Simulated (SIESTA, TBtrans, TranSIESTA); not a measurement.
# Green-function transport: Sn chain with one H atom in line, part 3 of 3

How does Sn chain with one H atom in line carry current as the voltage rises? The current runs along the third cell vector; the first and last atoms are layers of the leads.

SIESTA 5.4.2, TranSIESTA 5.4.2 and TBtrans 5.4.2; PBE, numerical atomic orbitals (SZP), PseudoDojo norm-conserving files converted to PSML; Green functions with half-infinite leads (the session's first sound run).

So far, transmission at the Fermi level: step 4 (transmission at zero bias) 2.85; step 11 (bias 0.8 V) 2.62; step 12 (bias 1 V) 2.30; step 15 (case bias reversed, bias -0.2 V) 2.84; step 16 (case bias reversed, bias -0.4 V) 2.82.

### 18. Transmission and current under bias, case bias reversed, bias -0.6 V (continued)

One spin; bias -0.6 V. The transmission by energy, zero at the mean Fermi level:

energy (eV), transmission and a bar from the least value:
```
   -2.000       0.77 
   -1.900       0.80 
   -1.800       0.82 #
   -1.700       0.84 #
   -1.600       0.85 #
   -1.500       0.87 #
   -1.400       0.88 ##
   -1.300       0.89 ##
   -1.200       0.89 ##
   -1.100       0.90 ##
   -1.000       0.91 ##
   -0.900       0.91 ##
   -0.800       0.92 ##
   -0.700       0.92 ##
   -0.600       0.93 ##
   -0.500       1.95 ##################
   -0.400       2.68 ############################
   -0.300       2.77 ##############################
   -0.200       2.79 ##############################
   -0.100       2.79 ##############################
    0.000       2.77 ##############################
    0.100       2.75 #############################
    0.200       2.74 #############################
    0.300       2.74 #############################
    0.400       2.73 #############################
    0.500       2.73 #############################
    0.600       2.74 #############################
    0.700       2.73 #############################
    0.800       2.73 #############################
    0.900       2.72 #############################
    1.000       2.71 #############################
    1.100       2.70 #############################
    1.200       2.68 ############################
    1.300       2.66 ############################
    1.400       2.64 ############################
    1.500       2.62 ###########################
    1.600       2.60 ###########################
    1.700       2.58 ###########################
    1.800       2.56 ###########################
    1.900       2.55 ##########################
    2.000       2.53 ##########################
```

The current is -129 μA for both spins, so I/V is 2.77 G0. TBtrans prints one spin, half of that.

### 19. Comparing the runs

Results by setting:

```csv
bias (V),"current (A, both spins)"
-0.6,-1.29e-4
-0.4,-8.74e-5
-0.2,-4.40e-5
0.2,4.40e-5
0.4,8.74e-5
0.6,1.29e-4
0.8,1.60e-4
1,1.61e-4
```

The runs together. Transmission against energy, zero at the mean Fermi level:

```
energy (eV)   -0.6  -0.4 = 0.4    0.2    0.8      1
     -2.000  0.773       0.784  0.790  0.754  0.730
     -1.800  0.823       0.827  0.829  0.817  0.816
     -1.600  0.855       0.856  0.857  0.854  0.861
     -1.400  0.878       0.877  0.877  0.880  0.889
     -1.200  0.895       0.894  0.893  0.898  0.908
     -1.000  0.908       0.907  0.906  0.912  0.923
     -0.800  0.919       0.918  0.917  0.923  0.933
     -0.675  0.926       0.925   2.91  0.929  0.939
     -0.600  0.931        2.37   2.84  0.933  0.942
     -0.400   2.68        2.80   2.85   1.81  0.949
     -0.200   2.79        2.84   2.86   2.63   2.07
      0.000   2.77        2.82   2.84   2.62   2.30
      0.200   2.74        2.79   2.82   2.63   2.46
      0.400   2.73        2.77   2.79   2.68   2.63
      0.600   2.74        2.75   2.76   2.73   2.76
      0.800   2.73        2.73   2.72   2.76   2.83
      0.875   2.73        2.72   2.71   2.76   2.84
      1.000   2.71        2.70   2.69   2.75   2.83
      1.200   2.68        2.67   2.66   2.72   2.77
      1.400   2.64        2.63   2.63   2.67   2.69
      1.600   2.60        2.60   2.60   2.62   2.60
      1.800   2.56        2.57   2.57   2.57   2.52
      2.000   2.53        2.53   2.53   2.52   2.44
```

### 20. Current against voltage, case bias reversed

This step: PBE, numerical atomic orbitals (SZP), PseudoDojo norm-conserving files converted to PSML; open system by non-equilibrium Green functions (SIESTA post-processed).

The current through one cell, both spins by bias:

```csv
bias (V),self-consistent (μA),from the zero-bias transmission (μA)
0.000,0,0
-0.200,-44.0,-44.1
-0.400,-87.4,-88.2
-0.600,-129,-132
```

### 21. The electrode run with other settings

This step: PBE, numerical atomic orbitals (SZP), PseudoDojo norm-conserving files converted to PSML; periodic bulk run (SIESTA 5.4.2).

System of this step: principal layer of the lead. The cell holds 3 atoms: 3 Sn. Cell: a = 9.000 Å, b = 9.000 Å, c = 8.250 Å, α = 90.0°, β = 90.0°, γ = 90.0°. Vacuum lies along a and b. The structure's axis is c.

ELEC.fdf reads:

```
SystemLabel ELEC
NumberOfAtoms 3
NumberOfSpecies 2
%block ChemicalSpeciesLabel
  1 50 Sn
  2 1 H
%endblock ChemicalSpeciesLabel
LatticeConstant 1.0 Ang
%block LatticeVectors
  9.000000 0.000000 0.000000
  0.000000 9.000000 0.000000
  0.000000 0.000000 8.250000
%endblock LatticeVectors
AtomicCoordinatesFormat Ang
%block AtomicCoordinatesAndAtomicSpecies
  4.500000 4.500000 1.375000 1
  4.500000 4.500000 4.125000 1
  4.500000 4.500000 6.875000 1
%endblock AtomicCoordinatesAndAtomicSpecies
XC.Functional GGA
XC.Authors PBE
PAO.BasisSize SZP
PAO.EnergyShift 0.01 Ry
PAO.SplitNorm 0.15
Mesh.Cutoff 250 Ry
ElectronicTemperature 300 K
Spin non-polarized
MaxSCFIterations 75
SCF.MustConverge true
SCF.DM.Tolerance 0.0001
SCF.H.Tolerance 0.001 eV
SCF.Mixer.Method Pulay
SCF.Mixer.Weight 0.1
SCF.Mixer.History 10
WriteMullikenPop 1
%block kgrid.MonkhorstPack
  1 0 0 0.0
  0 1 0 0.0
  0 0 38 0.0
%endblock kgrid.MonkhorstPack
Diag.ParallelOverK true
TS.HS.Save true
TS.DE.Save true
```

Started as:

```
> OMP_NUM_THREADS=1 mpirun -n 2 siesta ELEC.fdf > main.v0.lead.out
```

The job ended after 0.51 s (2 MPI ranks of Arm Neoverse V2, shared host; peak memory 0.21 GiB).

The program refused the input before any cycle.

The fault put into the input: a pseudopotential set that isn't there (pseudo = "dojo-sr-scan-0.4").

The files named were not found; the set has to be one that is installed.

### 22. Summary of results

| Property | Result |
| --- | --- |
| conductance, first run | 2.85 G₀ |
| current at 1 V, first run | 161 μA |
| current at -0.6 V, bias reversed | -129 μA |

**Reading.** The junction conducts 2.85 G0 at zero bias and carries 161 μA at 1 V. At ±0.6 V the two polarities carry the same current, as the symmetry of the junction demands. The junction passes 95 % of what the lead's channels allow, close to ballistic. At 1 V the self-consistent current is 0.73 times what the zero-bias transmission gives. The geometry stands as built, unrelaxed; at zero bias the first case bears forces up to 3.8 eV/Å on atoms away from the electrode layers. The leads are evenly spaced chains of single atoms, an idealisation: real ones can dimerise or buckle, and some carry moments. Of the session's 25 records, 6 are not shown: repeated electrode runs and relaxations, cycles of the same form as earlier ones, some side tests of settings, or summaries that rest on unsound runs.

[Logs are printed without paths, hosts, clocks, repeated set-up lines and the standing remarks that a program may print on its own settings, such as how far it seeks lower states.]

[Hosts, paths, dates, database ids (printed as entryN), source tags and the programs' standing remarks are cut or masked in the printed files.]
